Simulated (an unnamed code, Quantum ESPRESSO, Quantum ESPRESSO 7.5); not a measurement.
**honeycomb GaAs, 1 layer: biaxial strain by an ASE script**

How do the band edges of honeycomb GaAs, 1 layer move against the vacuum when the sheet is stretched?

Program: Quantum ESPRESSO 7.5. Level of theory: plane-wave DFT, PBE, GBRV ultrasoft pseudopotentials (geometry by the unnamed code with PAW datasets; geometry under PBE). Results are calculated unless marked as measured.

## Step 1: Starting point

The cell holds 2 atoms: 1 As and 1 Ga. Its edges and angles: a = 4.050 Å, b = 4.050 Å, c = 15.580 Å, α = 90.0°, β = 90.0°, γ = 120.0°. It derives from GaAs. Vacuum lies along c.

Structure file:

```cif
data_structure
_symmetry_space_group_name_H-M 'P 1'
_symmetry_Int_Tables_number 1
_cell_length_a 4.0500
_cell_length_b 4.0500
_cell_length_c 15.5800
_cell_angle_alpha 90.000
_cell_angle_beta 90.000
_cell_angle_gamma 120.000
_cell_volume 221.31
loop_
_atom_site_label
_atom_site_type_symbol
_atom_site_fract_x
_atom_site_fract_y
_atom_site_fract_z
_atom_site_occupancy
As1 As 0.66667 0.33333 0.48139 1
Ga2 Ga 0.33333 0.66667 0.51861 1
```

This sheet is a model structure: its symmetry is held, and its stability is not tested here.

## Step 2: Geometry from the unnamed code

A relaxation in the unnamed code fixes the structure of this slab for the runs on it.

Input file input.yaml:

```yaml
crystal:
  lattice:
    - [4.05, 0.0, 0.0]
    - [-2.025, 3.5074028853, 0.0]
    - [0.0, 0.0, 15.58]
  atoms:
    - { symbol: As, position: [0.6666666667, 0.3333333333, 0.4813863928] }
    - { symbol: Ga, position: [0.3333333333, 0.6666666667, 0.5186136072] }
kpoints:
  mp_grid: { grid: [12, 12, 1] }
hamiltonian:
  xc: pbe
scf:
  occupations: { method: fermi_dirac, width: 0.05 }
  convergence: { dr2_threshold: 1.0e-08 }
efield:
  axis: 3
  dipole_correction: true
  ramp_position: 0.97
  ramp_width: 0.04
relax:
  f_tol: 0.01
  cell: { fix: [c, alpha, beta] }
output:
  write_potential: true
  write_density: true
  volumetric_format: npy
```

The run is started by

```bash
$ dft run input.yaml --threads 2 --pin off --max-ram 4096MiB --backend cpu --events-out ev --progress --plain --runs-dir out
```

Planned after this: running the series; the script: RPBE, GBRV ultrasoft; the script, with ecutwcf = 40; worked from the printed numbers. Settings of the main run: cutoff 40 Ry, smearing, fd smearing, smearing width 0.002 Ry, SCF threshold 1.00e-9, maxstep 100, strains (-0.03, -0.015, 0, 0.015, 0.03), filled 12, k 12, k2 12, gbrv-pbe-1.5 potentials, 12×12×1 k-mesh, assume isolated esm, esm bc bc1.

What does the calculation give for the C11 + C12, heights clamped, PBE, GBRV ultrasoft; and gap on the mesh at zero strain, PBE, GBRV ultrasoft?

The sheet's biaxial stiffness comes to 74 N/m and its gap at zero strain to 1.10 eV (PBE, GBRV ultrasoft). From −3 % to +3 % the gap on the mesh goes from 1.69 to 0.58 eV; it is direct at some strains and indirect at others. Heights are clamped under strain, which makes a sheet with several atomic planes too stiff.

- C11 + C12, heights clamped, PBE, GBRV ultrasoft: 74 N/m
- gap on the mesh at zero strain, PBE, GBRV ultrasoft: 1.10 eV
- valence top below the mean of the two vacuum levels at zero strain, PBE, GBRV ultrasoft: 5.18 eV
- shift of the valence top per unit biaxial strain, PBE, GBRV ultrasoft: -0.6 eV
- shift of the conduction bottom per unit biaxial strain, PBE, GBRV ultrasoft: -19.3 eV
- C11 + C12, heights clamped, RPBE, GBRV ultrasoft (made under PBE): 76 N/m
- gap on the mesh at zero strain, RPBE, GBRV ultrasoft (made under PBE): 1.19 eV
- valence top below the mean of the two vacuum levels at zero strain, RPBE, GBRV ultrasoft (made under PBE): 5.08 eV
- shift of the valence top per unit biaxial strain, RPBE, GBRV ultrasoft (made under PBE): -0.7 eV
- shift of the conduction bottom per unit biaxial strain, RPBE, GBRV ultrasoft (made under PBE): -19.4 eV

Zero strain is the PBE cell; under RPBE the energy is lowest near +1.1 %, so its stiffness is taken away from its own minimum. Semilocal gaps are too small. The sheet carries a dipole, so the two faces have unlike vacuum levels and the zero lies between them. Spin-orbit coupling is left out; depending on the atoms that carry the levels of interest, it can split and shift them by tens to hundreds of meV.

Wall times in the study that this comes from, which may hold more runs than are used here (GaAs, k-mesh 12×12×1), on shared hosts:

| program | run | level | atoms | cutoff | hardware | wall time |
| --- | --- | --- | --- | --- | --- | --- |
| unnamed code | cell relaxation | PBE | 2 | 420 eV | 2 threads of Intel Xeon 6975P-C (Granite Rapids) | 6.3 s |

[Logs are printed without paths, hosts, clocks, repeated set-up lines and the standing remarks that a program may print on its own settings, such as how far it seeks lower states.]

[Hosts, paths, dates, database ids (printed as entryN), source tags and the programs' standing remarks are cut or masked in the printed files.]

[Maps of the electrostatic potential energy from the unnamed code leave out the sawtooth potential of an applied field or a dipole correction, so their vacuum need not be flat; planar profiles and work functions include it.]
